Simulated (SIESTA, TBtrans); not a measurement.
## 1 layer of Rh in Ag(111), on the host's in-plane sites: electron transport, first of a series

How does the conductance change along a series of junctions, the first being 1 layer of Rh in Ag(111), on the host's in-plane sites? The current runs along the third cell vector; the first and last atoms are layers of the leads.

Calculated with SIESTA 5.4.2 and TBtrans 5.4.2; PBE, numerical atomic orbitals (DZP), PseudoDojo norm-conserving files converted to PSML; Green functions with half-infinite leads, in the first sound run; inputs show where later runs differ.

## 1. The structure

The cell holds 15 atoms: 14 Ag and 1 Rh. Its edges and angles: a = 2.934 Å, b = 2.934 Å, c = 35.427 Å, α = 90.0°, β = 90.0°, γ = 60.0°. Regions: left electrode layer, 3 atoms (3 Ag); scattering region, 9 atoms (8 Ag and 1 Rh); right electrode layer, 3 atoms (3 Ag). The structure's axis is c.

Structure file:

```xyz
15
Lattice="2.9345 0.0000 0.0000 1.4672 2.5413 0.0000 0.0000 0.0000 35.4274" Properties=species:S:1:pos:R:3 pbc="T T T"
Ag    0.0000    0.0000    1.1980
Ag    1.4672    0.8471    3.5940
Ag    2.9345    1.6942    5.9900
Ag    0.0000    0.0000    8.3860
Ag    1.4672    0.8471   10.7820
Ag    2.9345    1.6942   13.1780
Rh    0.0000    0.0000   15.3177
Ag    1.4672    0.8471   17.4574
Ag    2.9345    1.6942   19.8534
Ag    0.0000    0.0000   22.2494
Ag    1.4672    0.8471   24.6454
Ag    2.9345    1.6942   27.0414
Ag    0.0000    0.0000   29.4374
Ag    1.4672    0.8471   31.8334
Ag    2.9345    1.6942   34.2294
```

## 2. One principal layer of the lead

The half-infinite leads enter through self-energies, which come from the Hamiltonian of one bulk principal layer. This run also gives the lead's Fermi level, to which the junction is matched.

ELEC.fdf reads:

```
SystemLabel ELEC
NumberOfAtoms 3
NumberOfSpecies 2
%block ChemicalSpeciesLabel
  1 47 Ag
  2 45 Rh
%endblock ChemicalSpeciesLabel
LatticeConstant 1.0 Ang
%block LatticeVectors
  2.934493 0.000000 0.000000
  1.467247 2.541346 0.000000
  0.000000 0.000000 7.188011
%endblock LatticeVectors
AtomicCoordinatesFormat Ang
%block AtomicCoordinatesAndAtomicSpecies
  0.000000 0.000000 1.198002 1
  1.467247 0.847115 3.594005 1
  2.934493 1.694230 5.990009 1
%endblock AtomicCoordinatesAndAtomicSpecies
XC.Functional GGA
XC.Authors PBE
PAO.BasisSize DZP
PAO.EnergyShift 0.01 Ry
PAO.SplitNorm 0.15
Mesh.Cutoff 300 Ry
ElectronicTemperature 300 K
Spin non-polarized
MaxSCFIterations 200
SCF.MustConverge true
SCF.DM.Tolerance 0.0001
SCF.H.Tolerance 0.001 eV
SCF.Mixer.Method Pulay
SCF.Mixer.Weight 0.05
SCF.Mixer.History 10
WriteMullikenPop 1
%block kgrid.MonkhorstPack
  10 0 0 0.0
  0 10 0 0.0
  0 0 14 0.0
%endblock kgrid.MonkhorstPack
Diag.ParallelOverK true
TS.HS.Save true
TS.DE.Save true
```

Command:

```bash
OMP_NUM_THREADS=1 mpirun -n 4 siesta ELEC.fdf > s0.lead.out
```

What it wrote:

```text
[set-up: chosen lines alone; mixer, timer, moment and ruler lines and repeats of a warning are left out throughout]
                           *  WELCOME TO SIESTA  *
reinit: Reading from file ELEC.fdf
reinit: System Label: ELEC
Semicore shell(s) with  8 electrons included in the valence for Ag
Semicore shell(s) with  8 electrons included in the valence for Rh
%block PAO.Basis                 # Define Basis set
# WARNING: This information might be incomplete!
Ag                    5                    # Species label, number of l-shells
 n=4   0   1                         # n, l, Nzeta
   2.481
   1.000
 n=5   0   2                         # n, l, Nzeta
   6.899      5.057
   1.000      1.000
 n=4   1   1                         # n, l, Nzeta
   2.799
   1.000
 n=5   1   1                         # n, l, Nzeta
   6.899
   1.000
 n=4   2   2                         # n, l, Nzeta
   4.369      2.859
   1.000      1.000
Rh                    5                    # Species label, number of l-shells
 n=4   0   1                         # n, l, Nzeta
   2.635
   1.000
 n=5   0   2                         # n, l, Nzeta
   7.297      5.403
   1.000      1.000
 n=4   1   1                         # n, l, Nzeta
   2.985
   1.000
 n=5   1   1                         # n, l, Nzeta
   7.297
   1.000
 n=4   2   2                         # n, l, Nzeta
   4.772      3.173
   1.000      1.000
%endblock PAO.Basis
siesta: System type = bulk
initatomlists: Number of atoms, orbitals, and projectors:      3    57    54
redata: Spin configuration                          = none
redata: Mesh Cutoff                                 =   300.0000 Ry
redata: Max. number of SCF Iter                     =      200
Total number of electrons:    57.000000
siesta: k-grid: Number of k-points = 760
Attempting to read DM from file... Failed...
InitMesh: MESH = 30 x 30 x 80 = 72000
InitMesh: Mesh cutoff (required, used) =   300.000   342.345 Ry
[...]
iscf     Eharris(eV)        E_KS(eV)     FreeEng(eV)     dDmax    Ef(eV) dHmax(eV)
   scf:    1   -12609.992095   -12638.371466   -12638.375308  1.349223 -0.303037 13.182233
   scf:    2   -12645.039118   -12641.787698   -12641.791225  0.179071 -0.604562 11.370322
   scf:    3   -12655.484517   -12651.381116   -12651.382944  0.856052 -1.965038  0.532763
   scf:    4   -12651.155062   -12651.314077   -12651.316139  0.082569 -2.120808  0.960460
   scf:    5   -12651.437263   -12651.393599   -12651.395409  0.107363 -2.164997  0.157018
   scf:    6   -12651.392949   -12651.394383   -12651.396178  0.011278 -2.122913  0.090804
   scf:    7   -12651.394932   -12651.394672   -12651.396470  0.001655 -2.125541  0.065088
   scf:    8   -12651.394975   -12651.394832   -12651.396634  0.001727 -2.126657  0.045880
   scf:    9   -12651.395044   -12651.394978   -12651.396785  0.002716 -2.131169  0.002835
mix: Pulay -- inversion failed, > SVD [rank/size] 3 / 8
   scf:   10   -12651.394978   -12651.394978   -12651.396786  0.000058 -2.131390  0.001565
   scf:   11   -12651.394978   -12651.394978   -12651.396786  0.000017 -2.131394  0.001403
   scf:   12   -12651.394978   -12651.394978   -12651.396786  0.000023 -2.131377  0.001294
   scf:   13   -12651.394978   -12651.394978   -12651.396786  0.000130 -2.131423  0.000028
   scf:   14   -12651.394978   -12651.394978   -12651.396786  0.000000 -2.131423  0.000027
SCF Convergence by DM+H criterion
max |DM_out - DM_in|         :     0.0000003098
max |H_out - H_in|      (eV) :     0.0000267195
SCF cycle converged after 14 iterations
[...]
siesta: E_KS(eV) =           -12651.3950
[...]
Max    0.001372    constrained
[...]
siesta: Final energy (eV):
siesta:  Band Struct. =   -1807.171453
siesta:       Kinetic =    4323.185322
siesta:       Hartree =    2980.725958
siesta:         Edftu =       0.000000
siesta:       Eso     =       0.000000
siesta:    Ext. field =       0.000000
siesta:         Exch. =   -1786.315010
siesta:         Corr. =    -103.403201
siesta:     Bulk bias =       0.000000
siesta:   Exch.-corr. =   -1889.718211
siesta:  Ion-electron =  -10510.199583
siesta:       Ion-ion =   -7555.388464
siesta:       Ekinion =       0.000000
siesta: D3 dispersion =       0.000000
siesta:         Total =  -12651.394978
siesta:         Fermi =      -2.131423
[...]
WARNING: BASIS_ENTHALPY and BASIS_HARRIS_ENTHALPY files are deprecated. They will be removed in future releases.
[...]
Mulliken Atomic Populations:
Atom #   charge [q] valence [e]  Species
     1     0.000044   18.999956  Ag
     2    -0.000089   19.000089  Ag
     3     0.000044   18.999956  Ag
--------------------
 Total     0.000000
[...]
Job completed
Job completed
```

The job ended after 13 s (4 MPI ranks of Arm Neoverse V1, shared host; peak memory 0.68 GiB).

This step gave:

| Item | Value |
| --- | --- |
| free energy | -12651.3968 eV |
| Fermi energy | -2.131 eV |
| orbitals | 57 |
| largest coupling past the next principal layer | 0 eV |

SIESTA lists orbital radii in bohr. The longest on the lead's atoms, 6.90 bohr, is 3.65 Å, so two such orbitals overlap up to 7.30 Å; the nearest atoms of layers two apart are 9.73 Å apart. The projectors of the pseudopotentials let the Hamiltonian reach a little farther than the overlap.

A principal layer may touch only the next one. The stored Hamiltonian has no element past the next layer.

## 3. Self-consistent junction, 0 V, 15 atoms, case layers 1

This step: PBE, numerical atomic orbitals (DZP), PseudoDojo norm-conserving files converted to PSML; periodic run of the junction (SIESTA 5.4.2).

The junction runs as a periodic cell, and its Hamiltonian is saved for the transmission.

DEV.fdf reads:

```
SystemLabel DEV
NumberOfAtoms 15
NumberOfSpecies 2
%block ChemicalSpeciesLabel
  1 47 Ag
  2 45 Rh
%endblock ChemicalSpeciesLabel
LatticeConstant 1.0 Ang
%block LatticeVectors
  2.934493 0.000000 0.000000
  1.467247 2.541346 0.000000
  0.000000 0.000000 35.427437
%endblock LatticeVectors
AtomicCoordinatesFormat Ang
%block AtomicCoordinatesAndAtomicSpecies
  0.000000 0.000000 1.198002 1
  1.467247 0.847115 3.594005 1
  2.934493 1.694230 5.990009 1
  0.000000 0.000000 8.386013 1
  1.467247 0.847115 10.782016 1
  2.934493 1.694230 13.178020 1
  0.000000 0.000000 15.317715 2
  1.467247 0.847115 17.457410 1
  2.934493 1.694230 19.853414 1
  0.000000 0.000000 22.249417 1
  1.467247 0.847115 24.645421 1
  2.934493 1.694230 27.041425 1
  0.000000 0.000000 29.437428 1
  1.467247 0.847115 31.833432 1
  2.934493 1.694230 34.229436 1
%endblock AtomicCoordinatesAndAtomicSpecies
XC.Functional GGA
XC.Authors PBE
PAO.BasisSize DZP
PAO.EnergyShift 0.01 Ry
PAO.SplitNorm 0.15
Mesh.Cutoff 300 Ry
ElectronicTemperature 300 K
Spin non-polarized
MaxSCFIterations 200
SCF.MustConverge true
SCF.DM.Tolerance 0.0001
SCF.H.Tolerance 0.001 eV
SCF.Mixer.Method Pulay
SCF.Mixer.Weight 0.05
SCF.Mixer.History 10
WriteMullikenPop 1
%block kgrid.MonkhorstPack
  10 0 0 0.0
  0 10 0 0.0
  0 0 2 0.0
%endblock kgrid.MonkhorstPack
%block TS.Elecs
  Left
  Right
%endblock TS.Elecs
%block TS.Elec.Left
  HS ELEC.TSHS
  DM-init bulk
  chemical-potential Left
  semi-inf-direction -A3
  electrode-position 1
  bulk true
  Eta 0.0001 eV
  Out-of-core true
  tbt.Out-of-core false
%endblock TS.Elec.Left
%block TS.Elec.Right
  HS ELEC.TSHS
  DM-init bulk
  chemical-potential Right
  semi-inf-direction +A3
  electrode-position end -1
  bulk true
  Eta 0.0001 eV
  Out-of-core true
  tbt.Out-of-core false
%endblock TS.Elec.Right
%block TS.ChemPots
  Left
  Right
%endblock TS.ChemPots
%block TS.ChemPot.Left
  mu V/2
  contour.eq
    begin
      C-Left
      T-Left
    end
%endblock TS.ChemPot.Left
%block TS.Contour.C-Left
  part circle
  from -110.0 eV + V/2 to -10 kT + V/2
  points 40
  method g-legendre
%endblock TS.Contour.C-Left
%block TS.Contour.T-Left
  part tail
  from prev to inf
  points 10
  method g-fermi
%endblock TS.Contour.T-Left
%block TS.ChemPot.Right
  mu -V/2
  contour.eq
    begin
      C-Right
      T-Right
    end
%endblock TS.ChemPot.Right
%block TS.Contour.C-Right
  part circle
  from -110.0 eV - V/2 to -10 kT - V/2
  points 40
  method g-legendre
%endblock TS.Contour.C-Right
%block TS.Contour.T-Right
  part tail
  from prev to inf
  points 10
  method g-fermi
%endblock TS.Contour.T-Right
TS.Elecs.Neglect.Principal true
TS.Contours.Eq.Pole 2.5 eV
%block TS.Contours.nEq
  neq
%endblock TS.Contours.nEq
%block TS.Contour.nEq.neq
  part line
  from -|V|/2 - 5 kT to |V|/2 + 5 kT
  delta 0.02 eV
  method mid-rule
%endblock TS.Contour.nEq.neq
Diag.ParallelOverK true
SaveElectrostaticPotential true
DM.UseSaveDM true
SolutionMethod diagon
TS.HS.Save true
```

Command:

```bash
OMP_NUM_THREADS=1 mpirun -n 4 siesta DEV.fdf > s0.scf0.out
```

What it wrote:

```text
[set-up: chosen lines alone; mixer, timer, moment and ruler lines and repeats of a warning are left out throughout]
                           *  WELCOME TO SIESTA  *
reinit: Reading from file DEV.fdf
reinit: System Label: DEV
Semicore shell(s) with  8 electrons included in the valence for Ag
Semicore shell(s) with  8 electrons included in the valence for Rh
# WARNING: This information might be incomplete!
siesta: System type = bulk
initatomlists: Number of atoms, orbitals, and projectors:     15   285   270
redata: Spin configuration                          = none
redata: Mesh Cutoff                                 =   300.0000 Ry
redata: Max. number of SCF Iter                     =      200
Total number of electrons:   283.000000
siesta: k-grid: Number of k-points = 116
Attempting to read DM from file... Failed...
InitMesh: MESH = 30 x 30 x 384 = 345600
InitMesh: Mesh cutoff (required, used) =   300.000   324.702 Ry
[...]
iscf     Eharris(eV)        E_KS(eV)     FreeEng(eV)     dDmax    Ef(eV) dHmax(eV)
   scf:    1   -61857.618453   -62110.563615   -62110.579705  1.340811 -0.456807 82.053378
   scf:    2   -52759.350867   -59278.045429   -59278.061856  1.452527  0.779511612.167995
   scf:    3   -62648.693640   -62159.280340   -62159.300808  0.968803 -0.563860 64.956733
   scf:    4   -62182.717418   -62190.105492   -62190.124981  0.269023 -0.873304 16.344560
   scf:    5   -62234.585980   -62217.348180   -62217.362045  0.492253 -1.668696 25.308324
   scf:    6   -62233.746469   -62229.324255   -62229.339915  0.279725 -2.125431  5.580591
   scf:    7   -62229.376636   -62229.408249   -62229.423842  0.016717 -2.159633  5.965726
   scf:    8   -62228.900694   -62229.304205   -62229.320300  0.039388 -2.220144  6.127835
   scf:    9   -62229.297736   -62229.668021   -62229.685201  0.025799 -2.172303  3.719097
   scf:   10   -62227.927417   -62229.264301   -62229.277037  0.033998 -2.230243  7.765331
   scf:   11   -62229.750951   -62229.616793   -62229.631630  0.025478 -2.223598  4.464391
   scf:   12   -62228.726655   -62229.243480   -62229.256476  0.019622 -2.236192  8.702372
   scf:   13   -62220.139944   -62227.293101   -62227.311855  0.116132 -2.190675 19.003061
   scf:   14   -62227.879626   -62227.592367   -62227.611155  0.004439 -2.193152 17.797048
   scf:   15   -62229.872725   -62229.764759   -62229.780780  0.062145 -2.254512  0.332046
   scf:   16   -62229.658093   -62229.726320   -62229.742744  0.008052 -2.250267  2.407030
   scf:   17   -62229.769268   -62229.750529   -62229.766825  0.003323 -2.255956  1.515679
   scf:   18   -62229.770626   -62229.765997   -62229.782080  0.005390 -2.260966  0.261640
   scf:   19   -62229.765491   -62229.765764   -62229.781862  0.000735 -2.262171  0.323743
   scf:   20   -62229.766356   -62229.766082   -62229.782178  0.000949 -2.264043  0.252111
   scf:   21   -62229.766409   -62229.766541   -62229.782588  0.001523 -2.265151  0.061254
   scf:   22   -62229.766551   -62229.766559   -62229.782629  0.000648 -2.265512  0.009056
   scf:   23   -62229.766538   -62229.766551   -62229.782637  0.000789 -2.266586  0.023556
   scf:   24   -62229.766548   -62229.766555   -62229.782641  0.000387 -2.267210  0.020841
   scf:   25   -62229.766552   -62229.766554   -62229.782644  0.000040 -2.267086  0.004165
   scf:   26   -62229.766553   -62229.766554   -62229.782645  0.000233 -2.266977  0.004705
   scf:   27   -62229.766553   -62229.766553   -62229.782645  0.000117 -2.266849  0.002622
   scf:   28   -62229.766553   -62229.766553   -62229.782645  0.000027 -2.266841  0.000753
SCF Convergence by DM+H criterion
max |DM_out - DM_in|         :     0.0000274747
max |H_out - H_in|      (eV) :     0.0007531670
SCF cycle converged after 28 iterations
[...]
siesta: E_KS(eV) =           -62229.7666
[...]
Max    0.690199    constrained
[...]
siesta: Final energy (eV):
siesta:  Band Struct. =   -8946.742402
siesta:       Kinetic =   21232.489536
siesta:       Hartree =   14555.504668
siesta:         Edftu =       0.000000
siesta:       Eso     =       0.000000
siesta:    Ext. field =       0.000000
siesta:         Exch. =   -8819.989228
siesta:         Corr. =    -513.210467
siesta:     Bulk bias =       0.000000
siesta:   Exch.-corr. =   -9333.199695
siesta:  Ion-electron =  -51482.841950
siesta:       Ion-ion =  -37201.719112
siesta:       Ekinion =       0.000000
siesta: D3 dispersion =       0.000000
siesta:         Total =  -62229.766553
siesta:         Fermi =      -2.266841
siesta: Atomic forces (eV/Ang):
siesta:      1   -0.000001   -0.000001   -0.000280
siesta:      2    0.000001    0.000001   -0.004999
siesta:      3    0.000003    0.000002    0.011462
siesta:      4   -0.000004   -0.000003   -0.022399
siesta:      5   -0.000002   -0.000001    0.024197
siesta:      6    0.000019    0.000012   -0.688829
siesta:      7    0.000000   -0.000001    0.000390
siesta:      8   -0.000019   -0.000010    0.690199
siesta:      9    0.000002    0.000002   -0.024314
siesta:     10    0.000003    0.000002    0.025017
siesta:     11   -0.000003   -0.000001   -0.010881
siesta:     12   -0.000001   -0.000000    0.003096
siesta:     13    0.000001    0.000000    0.001365
siesta:     14    0.000000    0.000000   -0.000458
siesta:     15    0.000000    0.000001    0.000324
siesta: ----------------------------------------
siesta:    Tot    0.000001    0.000004    0.003890
[...]
WARNING: BASIS_ENTHALPY and BASIS_HARRIS_ENTHALPY files are deprecated. They will be removed in future releases.
[...]
Mulliken Atomic Populations:
Atom #   charge [q] valence [e]  Species
     1     0.000178   18.999822  Ag
     2    -0.000072   19.000072  Ag
     3    -0.000179   19.000179  Ag
     4    -0.001160   19.001160  Ag
     5    -0.001682   19.001682  Ag
     6     0.072501   18.927499  Ag
     7    -0.138692   17.138692  Rh
     8     0.072408   18.927592  Ag
     9    -0.001674   19.001674  Ag
    10    -0.001157   19.001157  Ag
    11    -0.000175   19.000175  Ag
    12    -0.000071   19.000071  Ag
    13     0.000175   18.999825  Ag
    14    -0.000201   19.000201  Ag
    15    -0.000199   19.000199  Ag
--------------------
 Total    -0.000000
[...]
Job completed
Job completed
```

Run time: 1.8 min. Hardware: 4 MPI ranks; peak memory 0.92 GiB.

This step gave:

* free energy: -62229.7826 eV
* Fermi energy: -2.267 eV
* orbitals: 285
* lead step: 0.01753 eV

This run is periodic; the leads' self-energies come in only at the next step. Counted from each run's Fermi level, the end layer's on-site energies lie 0.018 eV from those of the bulk electrode, a small step on average.

(Part 1 of 3 ends here.)

[Logs are printed without paths, hosts, clocks, repeated set-up lines and the standing remarks that a program may print on its own settings, such as how far it seeks lower states.]

[Hosts, paths, dates, database ids (printed as entryN), source tags and the programs' standing remarks are cut or masked in the printed files.]

[The hand estimate by Mott's formula is printed only where it lies within 25 % of the full integral.]
